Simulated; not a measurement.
# GaN (F-43m):H_i (+1), local modes and isotope shifts

Aim: the vibrational modes that H_i brings to GaN (F-43m) at charge +1. Model: a cell of 54 host atoms with 1 H put in, relaxed beforehand.

Calculated with an electronic-structure code; plane-wave PAW DFT, PBE; finite-displacement force constants among the atoms nearest to a defect, the others at rest; PAW set soft_1.

### 1. The structure

The cell holds 55 atoms: 27 Ga, 27 N and 1 H. Cell: a = 9.650 Å, b = 9.650 Å, c = 9.650 Å, α = 60.0°, β = 60.0°, γ = 60.0°. It derives from GaN (space group F-43m). Nearest the centre at fractional (0.461, 0.284, 0.461): H55 at 0.33 Å, N28 at 0.70 Å, Ga45 at 2.02 Å, Ga27 at 2.02 Å, Ga29 at 2.02 Å, N40 at 2.45 Å, N22 at 2.46 Å, N24 at 2.46 Å. The cell carries charge +1.

Coordinates:

```xyz
55
Lattice="0.0000 6.8233 6.8233 6.8233 0.0000 6.8233 6.8233 6.8233 0.0000" Properties=species:S:1:pos:R:3 pbc="T T T"
Ga    0.0063   -0.0112   -0.0003
N     1.1389    1.1383    1.1324
Ga    2.2801    2.2693    0.0014
N     3.4111    3.4105    1.1324
Ga    4.5607    4.5432   -0.0003
N     5.6971    5.6756    1.1387
Ga    2.2790    0.0017    2.2725
N     3.4160    1.1335    3.4094
Ga    4.5478    2.2705    2.2725
N     5.6997    3.3900    3.4038
Ga    6.8326    4.5401    2.2686
N     7.9827    5.6730    3.4038
Ga    4.5553   -0.0058    4.5487
N     5.6935    1.1278    5.6870
Ga    6.8213    2.2516    4.5425
N     7.9485    3.4242    5.6713
Ga    9.1211    4.5514    4.5424
N    10.2449    5.6792    5.6870
Ga    0.0080    2.2693    2.2736
N     1.1389    3.4105    3.4046
Ga    2.2801    4.5415    2.2736
N     3.4042    5.6709    3.3977
Ga    4.5599    6.8128    2.2573
N     5.7018    7.9685    3.3977
Ga    2.2790    2.2705    4.5412
N     3.4103    3.3900    5.6932
Ga    4.4959    4.4446    4.4893
N     5.4895    5.8832    5.4830
Ga    6.9281    6.8768    4.4893
N     7.9827    7.9624    5.6932
Ga    4.5490    2.2516    6.8148
N     5.6778    3.4242    7.9420
Ga    6.9385    4.4342    6.9320
N     7.9485    5.6949    7.9420
Ga    9.1211    6.8237    6.8148
N    10.2436    7.9523    7.9641
Ga    0.0063    4.5432    4.5541
N     1.1453    5.6756    5.6906
Ga    2.2638    6.8128    4.5534
N     3.4042    7.9685    5.6953
Ga    4.5599    9.1089    4.5534
N     5.6971   10.2274    5.6906
Ga    2.2751    4.5401    6.8261
N     3.4103    5.6730    7.9762
Ga    4.4959    6.8768    6.9215
N     5.6997    7.9624    7.9762
Ga    6.8326    9.0976    6.8261
N     7.9707   10.2253    7.9642
Ga    4.5490    4.5514    9.1145
N     5.6935    5.6792   10.2383
Ga    6.8213    6.8237    9.1145
N     7.9706    7.9523   10.2371
Ga    9.1059    9.0901    9.0994
N    10.2436   10.2253   10.2371
H     4.8972    6.4754    4.8907
```

The cell's shortest repeat is 9.6 Å.

### 2. Vibrational modes, charge +1

Displacing only the atoms next to the defect is far cheaper than the whole cell and serves for modes that stay there; each atom costs up to six self-consistent solves.

The 5 atoms nearest to the defect's light atom are displaced in turn, the others stay at rest.

phon.qp1/input.yaml

```yaml
crystal:
  lattice:
    - [0.0, 6.82326035, 6.82326035]
    - [6.82326035, 0.0, 6.82326035]
    - [6.82326035, 6.82326035, 0.0]
  atoms:
    - { symbol: Ga, position: [-0.00130098687, 0.00126073659, -0.0003441372] }
    - { symbol: "N", position: [0.08293801698, 0.08302395226, 0.08389448707] }
    - { symbol: Ga, position: [-0.00068894571, 0.00089829315, 0.33327262808] }
    - { symbol: "N", position: [0.08293818048, 0.0830239619, 0.41689819241] }
    - { symbol: Ga, position: [-0.00130077485, 0.00126036408, 0.66713934863] }
    - { symbol: "N", position: [0.08187214036, 0.08501979764, 0.74993145868] }
    - { symbol: Ga, position: [-0.00035528557, 0.33340075191, 0.0006013637] }
    - { symbol: "N", position: [0.08258236064, 0.41709491209, 0.08353865883] }
    - { symbol: Ga, position: [-0.00035545167, 0.33340127623, 0.33310769306] }
    - { symbol: "N", position: [0.08017222301, 0.41867906372, 0.41665949693] }
    - { symbol: Ga, position: [-0.00175398594, 0.33423085313, 0.6671386973] }
    - { symbol: "N", position: [0.08017301167, 0.41867805152, 0.75124369418] }
    - { symbol: Ga, position: [-0.00090429979, 0.6675548348, 5.222126e-05] }
    - { symbol: "N", position: [0.08216786107, 0.75129814705, 0.08312494722] }
    - { symbol: Ga, position: [-0.00199493948, 0.66772509239, 0.33198799542] }
    - { symbol: "N", position: [0.08404446569, 0.74712175814, 0.41779384489] }
    - { symbol: Ga, position: [-0.00199452853, 0.66772446094, 0.66903595312] }
    - { symbol: "N", position: [0.08216839035, 0.75129742134, 0.75016409386] }
    - { symbol: Ga, position: [0.33231669924, 0.00089809143, 0.00026720755] }
    - { symbol: "N", position: [0.41594211215, 0.08302389632, 0.08389448817] }
    - { symbol: Ga, position: [0.33231657637, 0.00089830517, 0.33327224101] }
    - { symbol: "N", position: [0.41507654768, 0.08288385622, 0.41603358213] }
    - { symbol: Ga, position: [0.33049726219, 0.00032843873, 0.66796483974] }
    - { symbol: "N", position: [0.41507700232, 0.08288322864, 0.75276078623] }
    - { symbol: Ga, position: [0.33215173083, 0.3334006586, 0.00060131953] }
    - { symbol: "N", position: [0.41570352137, 0.41867890452, 0.08112900904] }
    - { symbol: Ga, position: [0.32521948706, 0.3327283357, 0.32617634636] }
    - { symbol: "N", position: [0.43063362759, 0.37294243246, 0.43159010972] }
    - { symbol: Ga, position: [0.32522019351, 0.3327268233, 0.6826313519] }
    - { symbol: "N", position: [0.4157035693, 0.41867825699, 0.7512440331] }
    - { symbol: Ga, position: [0.33103191613, 0.66772514622, -0.00103783454] }
    - { symbol: "N", position: [0.41683783043, 0.74712216696, 0.08500022583] }
    - { symbol: Ga, position: [0.32445281762, 0.69148465941, 0.32540776088] }
    - { symbol: "N", position: [0.41683830216, 0.747121282, 0.41779378843] }
    - { symbol: Ga, position: [0.33103227544, 0.66772430788, 0.66903599041] }
    - { symbol: "N", position: [0.41569748482, 0.75150464711, 0.74977646642] }
    - { symbol: Ga, position: [0.66618254202, 0.00126059077, -0.00034399209] }
    - { symbol: "N", position: [0.74897474887, 0.08501962497, 0.08282897517] }
    - { symbol: Ga, position: [0.667008096, 0.00032819868, 0.33145380218] }
    - { symbol: "N", position: [0.75180447068, 0.0828833584, 0.41603367326] }
    - { symbol: Ga, position: [0.66700730784, 0.00032852635, 0.66796451366] }
    - { symbol: "N", position: [0.74897464795, 0.08501976575, 0.74993150621] }
    - { symbol: Ga, position: [0.6661822563, 0.33423116554, -0.00079730473] }
    - { symbol: "N", position: [0.75028680642, 0.41867874787, 0.08112937313] }
    - { symbol: Ga, position: [0.68167411187, 0.33272778637, 0.32617689838] }
    - { symbol: "N", position: [0.75028685269, 0.4186788986, 0.41665991746] }
    - { symbol: Ga, position: [0.66618239315, 0.33423124562, 0.66713894337] }
    - { symbol: "N", position: [0.74881719302, 0.41838972977, 0.74977421845] }
    - { symbol: Ga, position: [0.66807880238, 0.66772502273, -0.00103802201] }
    - { symbol: "N", position: [0.74920721371, 0.75129786234, 0.08312488493] }
    - { symbol: Ga, position: [0.66807961192, 0.66772476922, 0.3319883485] }
    - { symbol: "N", position: [0.74881964991, 0.75150483642, 0.41665335125] }
    - { symbol: Ga, position: [0.6656296386, 0.66795264792, 0.66658603696] }
    - { symbol: "N", position: [0.74881912653, 0.75150476687, 0.74977615122] }
    - { symbol: H, position: [0.47403461572, 0.24273676804, 0.47499074335] }
  host:
    repeats: [3, 3, 3]
    atoms:
      - { symbol: Ga, position: [0.0, 0.0, 0.0] }
      - { symbol: "N", position: [0.25, 0.25, 0.25] }
total_charge: 1
basis:
  ecutwfc: 420
  xc_grid: 2
hamiltonian:
  xc: pbe
  pseudopotentials: { kind: paw, paw: { folder: soft_1 } }
kpoints:
  mp_grid: { grid: [1, 1, 1] }
scf:
  occupations: { method: fermi_dirac, width: 0.01 }
  max_iter: 60
output: {}
checkpoint:
  read: "../qp1.relax_smeared.run"
  write: "../phon.qp1.run"
  compress: false
  write_wavefunctions: false
  write_every: 100000
phonons:
  supercell: [1, 1, 1]
  displaced_sites: [26, 27, 28, 44, 54]
```

Run with:

```console
dft run input.yaml --threads 4 --pin off --max-ram 7536MiB --backend cpu --events-out ev --progress --plain --runs-dir out
```

Numbers of over 12 decimals in the logs are rounded to 6 here.

What it wrote:

```text
[... repeated set-up lines and file paths are left out, and long positions are rounded to six places ...]
Warning: the atoms were moved onto the symmetric positions of the space group found under crystal.symmetry.tolerance 1.0e-5 (fractional; [...]
Warning: checkpoint.read: the run can stay near the saved state's solution: 1 site(s) moved relative to the saved geometry (max |Δs| = 1.077e-6 fractional); [...]
Engine: dft, aarch64-unknown-linux-gnu
Pseudopotentials: kind: paw
Pseudopotential: Ga, paw, valence charge 13, recommended cutoff 420 eV (normal), soft_1/Ga.paw
Pseudopotential: N, paw, valence charge 5, recommended cutoff 420 eV (normal), soft_1/N.paw
Pseudopotential: H, paw, valence charge 1, recommended cutoff 420 eV (normal), soft_1/H.paw
Functional definition: PBE
  parameter kappa = 0.804
  parameter beta = 0.066725
  exchange = pbe_x(kappa = kappa, mu = beta*pi^2/3)
  correlation = pbe_c(beta = beta)
Crystal: 55 atoms, lattice volume = 635.339 Å³
Basis set: ecut = 420 eV, 12387 PW (Γ), exchange–correlation on 144×144×144 points (8 copies of the dense FFT grid, shifted against one another)
Bands: 298, of which v1, the nominal top of the filled ones, is band 243 counted from 1 (242 counted from 0)
Symmetry: 6 space group operations
k-points: 1
Non-local potential: Ga, projectors of the file, l = 0: 2, l = 1: 2, l = 2: 3, l = 3: 1
Non-local potential: N, projectors of the file, l = 0: 2, l = 1: 2, l = 2: 1
Non-local potential: H, projectors of the file, l = 0: 2, l = 1: 1
PAW form: soft (Blöchl's): semilocal exchange-correlation on the pseudo side does not see the compensation charge
PAW one-centre angular grid: Ga, 590 points (default); XC on 64 Gauss nodes
PAW one-centre angular grid: N, 110 points (default); XC on 64 Gauss nodes
PAW one-centre angular grid: H, 110 points (default); XC on 64 Gauss nodes
Initial density: read from a saved state, or passed on in memory by an earlier SCF of this step, an earlier step, the calling program or the single point that the run made first, carried with its atoms to this geometry
Initial wavefunctions: pseudopotential atomic-orbital guess
Functional: x = pbe(κ = 0.804, μ = 0.219515), c = pbe(β = 0.066725)
iter 1 solved again at ethr=1.62e-8 eV; its pass at ethr=3.10e-3 eV (dr2=7.89e-5 eV) is discarded
SCF iter   1: F=—  HF=-112551.053612 eV  |F-HF|=—  |Δ(HF+E_count)|=         —  Δρ=1.24e-6  dr2=1.03e-8  ethr=1.62e-8  ⟨swp⟩=8.0  Hψ=2085  notcnv=0
preconditioner: auto → Resta (q_TF=auto, 2.609 Å⁻¹)  ε∞=5.0  [insulator: Δε(μ)=1.470 eV  Ē_g=16.256 eV  σ=0.010 eV  W_gap=1.00  n_scr=180 (ndim 8)  ℏωp=32.5 eV  f_vac=0.006  D(μ)=0.00/eV (n_scr^D=0)  ε∞_Penn≈5.0]
SCF iter   2: F=—  HF=-112551.054082 eV  |F-HF|=—  |Δ(HF+E_count)|=   4.70e-4  Δρ=7.16e-7  dr2=4.23e-9  ethr=2.11e-12  ⟨swp⟩=3.0  Hψ=706  notcnv=0
SCF iter   3: F=—  HF=-112551.054082 eV  |F-HF|=—  |Δ(HF+E_count)|=   1.44e-9  Δρ=3.43e-7  dr2=8.84e-10  ethr=1.00e-12  ⟨swp⟩=2.0  Hψ=535  notcnv=0
SCF iter   4: F=—  HF=-112551.054082 eV  |F-HF|=—  |Δ(HF+E_count)|=  1.46e-11  Δρ=1.40e-7  dr2=1.24e-10  ethr=1.00e-12  ⟨swp⟩=2.0  Hψ=434  notcnv=0
iter 5 did not close the SCF: its close was put off for the readings that it lacked (scf_convergence_deferred on its scf_iter line)
SCF iter   5: F=-112551.054082 eV  HF=-112551.054082 eV  |F-HF|=1.46e-11  |Δ(HF+E_count)|=  2.91e-11  Δρ=5.34e-8  dr2=1.89e-11  ethr=1.00e-12  ⟨swp⟩=1.0  Hψ=298  notcnv=0
iter 6 did not close the SCF: its close was put off for the readings that it lacked (scf_convergence_deferred on its scf_iter line)
SCF iter   6: F=-112551.054082 eV  HF=-112551.054082 eV  |F-HF|=2.91e-11  |Δ(HF+E_count)|=  2.91e-11  Δρ=1.46e-8  dr2=1.72e-12  ethr=1.00e-12  ⟨swp⟩=1.0  Hψ=298  notcnv=0
iter 7 did not close the SCF: its close was put off for the readings that it lacked (scf_convergence_deferred on its scf_iter line)
[...]
SCF 1 converged in 9 iterations: F = -112551.054082 eV  dr2 = 5.32e-15
[...]
Symmetry: 2 space group operations
[...]
SCF 2 converged in 9 iterations: F = -112551.054012 eV  dr2 = 2.78e-12
[...]
SCF 3 converged in 8 iterations: F = -112551.054014 eV  dr2 = 2.01e-14
[...]
SCF 4 converged in 8 iterations: F = -112551.054033 eV  dr2 = 3.04e-12
[...]
SCF 5 converged in 8 iterations: F = -112551.054035 eV  dr2 = 4.51e-14
Symmetry: 1 space group operations
[...]
SCF 6 converged in 9 iterations: F = -112551.054028 eV  dr2 = 2.50e-12
[...]
SCF 7 converged in 9 iterations: F = -112551.054029 eV  dr2 = 4.41e-15
[...]
SCF 8 converged in 9 iterations: F = -112551.054018 eV  dr2 = 1.57e-12
[...]
SCF 9 converged in 9 iterations: F = -112551.054019 eV  dr2 = 3.26e-15
SCF converged after 9 iterations
Free energy (F): -112551.054082 eV
Harris-Foulkes:  -112551.054082 eV  (|F-HF|=5.82e-11)
Internal energy: -112551.054082 eV  (E = F + TS)
E sigma→0 (E₀):  -112551.054082 eV
Fermi energy:    10.131033 eV
--- Per-component energies (eV) ---
  E_band       = -301.567939
  E_kinetic    = 6505.153672
  E_local      = -38880.632205  (includes V_loc(G=0)·N_el)
  E_nonlocal   = -1473.719761
  E_hartree    = 24437.121793
  E_xc         = -3290.350739
  E_vxc        = -3519.632605  (∫ρ·V_xc dr)
  E_paw        = -57382.532777  (= ΣΔE_a)
  E_vpaw       = -11806.999981  (= ΣTr[D̂ρ^β])
  E_aug_tail   = 0.019355  (compensation charges beyond the density's cutoff)
  E_ewald      = -42466.113419
  E_smearing   = -0.000000  (= −TS)
  E_closure    = -0.000000  (closes the sum)
  E_deformation_potential = 17.538185  (in the stress; not in F)
  Σ components = -112551.054082   (vs F -112551.054082, Δ=0.00e0)
--- Forces (eV/Å), atoms counted from 1 ---
  atom   1  Ga     0.00004709     0.00017674     0.00004709
  atom   2  N      0.00004082     0.00006203     0.00004082
  [... 19 atoms left out ...]
  atom  22  N     -0.00001931    -0.00014228    -0.00001931
  [... 1 atom left out ...]
  atom  24  N      0.00014228     0.00001931    -0.00001931
  [... 2 atoms left out ...]
  atom  27  Ga    -0.00012255    -0.00019381    -0.00012255
  atom  28  N     -0.00049004     0.00049004    -0.00049004
  atom  29  Ga     0.00019381     0.00012255    -0.00012255
  [... 9 atoms left out ...]
  atom  39  Ga     0.00019816     0.00002390    -0.00002390
  atom  40  N     -0.00001931     0.00001931     0.00014228
  atom  41  Ga    -0.00002390    -0.00019816    -0.00002390
  [... 3 atoms left out ...]
  atom  45  Ga    -0.00012255     0.00012255     0.00019381
  [... 9 atoms left out ...]
  atom  55  H     -0.00040686     0.00040686    -0.00040686
  max |Σ_I F_I| component: 2.39e-8 eV/Å
--- Band table (eV) ---
  k-point 0: bands = ["-7.0215", "-6.2781", "-5.8561", "-5.8423", [... 290 left out ...] "17.9192", "17.9266", "18.8510", "19.3035"]
--- Phonons: 8 displaced members + reference (amplitude 0.0025 Å, Σ member SCF iterations 69) ---
  symmetry images taken by strict's conditions (phonons.symmetry_images: auto; settled by no image being taken that strict refuses)
  force constants formed among 5 of 55 sites (Ga 26, N 27, Ga 28, Ga 44, H 54); the other 50 at rest. The modes move the named sites alone.
  the frequencies, the zero-point energy and the sums are of the block with the acoustic sum rule laid on its rows. Row sums over every site: 7.7e-5 eV/Å² at the most
  transpose residual: 2.6e-5 eV/Å²
  largest component of a force at the reference: 4.9e-4 eV/Å on a named site, 2.8e-4 eV/Å on a site at rest
  frequencies among the named sites at Γ of the cell (cm⁻¹): 187.51 187.51 243.61 246.24 246.24 266.24 266.86 279.10 279.10 332.34 515.26 515.26 974.24 974.24 3323.08
  unstable modes among the named sites: 0
  frequencies as built, with no sum rule (cm⁻¹): 187.51 187.51 243.61 246.24 246.24 266.24 266.86 279.10 279.10 332.34 515.26 515.26 974.24 974.24 3323.08
  zero-point energy: 0.547813 eV/cell   skipped modes (ω ≤ 0): 0
  not written: the harmonic force-constant file, the file of eigenvectors (these modes' are written with the force constants), the density of states and the dispersion, which are of every site
```

Run time: 44 s. Hardware: 4 threads of Arm Neoverse V2, shared host; peak memory 1 GiB.

In the SCF lines HF is the Harris–Foulkes energy and dr2 the Hartree energy of the density residual, in eV; the loop may stop once dr2 is under the threshold and the program's other checks hold. Hψ counts applications of the Hamiltonian.

Frequencies (cm⁻¹): 188, 188, 244, 246, 246, 266, 267, 279, 279, 332, 515, 515, 974, 974, 3323.

The highest modes, neighbours within 0.3 cm⁻¹ together, with the atoms that hold the largest share of the mass-weighted motion:

```
mode (cm⁻¹)  modes     mostly on  share
       3323      1           H55   0.94
        974      2           H55   0.98
        515      2           N28   0.94
        332      1  N28 and 3 Ga   0.97
        279      2    3 Ga atoms   0.99
        267      1    3 Ga atoms   0.66
        266      1    3 Ga atoms   1.00
        246      2    3 Ga atoms   0.99
```

Displacements in the mode at 3323 cm⁻¹, the longest set to 1:

```
atom      x      y      z
 H55   0.58  -0.58   0.58
 N28  -0.04   0.04  -0.04
```

The same force constants with one atom's mass changed (harmonic; one of equivalent atoms and modes; a selection: the three modes with most weight on each atom were tried, and rows pass where the shift fits the atom's share). 0.113 u is the muon, whose zero-point motion makes the harmonic value poor.

```
atom  mass (u)  new mass (u)  mode (cm⁻¹)  with the new mass (cm⁻¹)  old over new
 H55     1.008         0.113         3323                      9632         0.345
 H55     1.008         0.113          974                      2880         0.338
 H55     1.008         2.014         3323                      2423         1.371
 H55     1.008         2.014          974                       696         1.399
 H55     1.008         3.016         3323                      2038         1.630
 H55     1.008         3.016          974                       576         1.692
 N28    14.007        15.000          515                       499         1.033
 N28    14.007        15.000          332                       328         1.014
```

### 3. What came out

```json
{"atoms displaced": "5", "highest modes": "3323, 974 (2 modes), 515 (2 modes), 332 cm⁻¹", "highest mode lies on": "H55, share 0.94"}
```

The highest mode among the displaced atoms lies at 3323 cm⁻¹, with a share of 0.94 on H55. More than 3 % above the host's highest zone-centre mode (690 cm⁻¹, from a linear-response run of the host's unit cell, which may be at another functional or a lower cutoff, so it is good to some per cent) lie 3323 cm⁻¹ (H55), 974 cm⁻¹ (2 modes, H55). A mode above the host's spectrum can't spread into the crystal, and holding atoms can only lower the highest mode, so that one is local unless the host has higher modes off the zone centre. In the relaxed cell the nearest neighbours of H55 are N28 at 1.03 Å, Ga27 at 2.11 Å and Ga45 at 2.11 Å. Deuterium moves the 3323 cm⁻¹ mode to 2423 cm⁻¹, a ratio of 1.371 against √2 = 1.414 for a hydrogen on a fixed wall. These values are harmonic: anharmonicity lowers a free stretch of hydrogen by some per cent, and for hydrogen in a short hydrogen bond or a bridge it is much larger. Limits: harmonic modes at zero temperature, the far atoms held, one cell of 55 atoms sampled at the zone centre, and PBE's own bond lengths, which move frequencies by a few per cent.

[Logs are printed without paths, hosts, clocks, repeated set-up lines and the standing remarks that a program may print on its own settings, such as how far it seeks lower states.]

[Hosts, paths, dates, database ids (printed as entryN), source tags and the programs' standing remarks are cut or masked in the printed files.]

[For some hosts the program warned that the k-mesh of the response run may be too coarse for force constants and the static dielectric constant; such warnings are not shown here.]
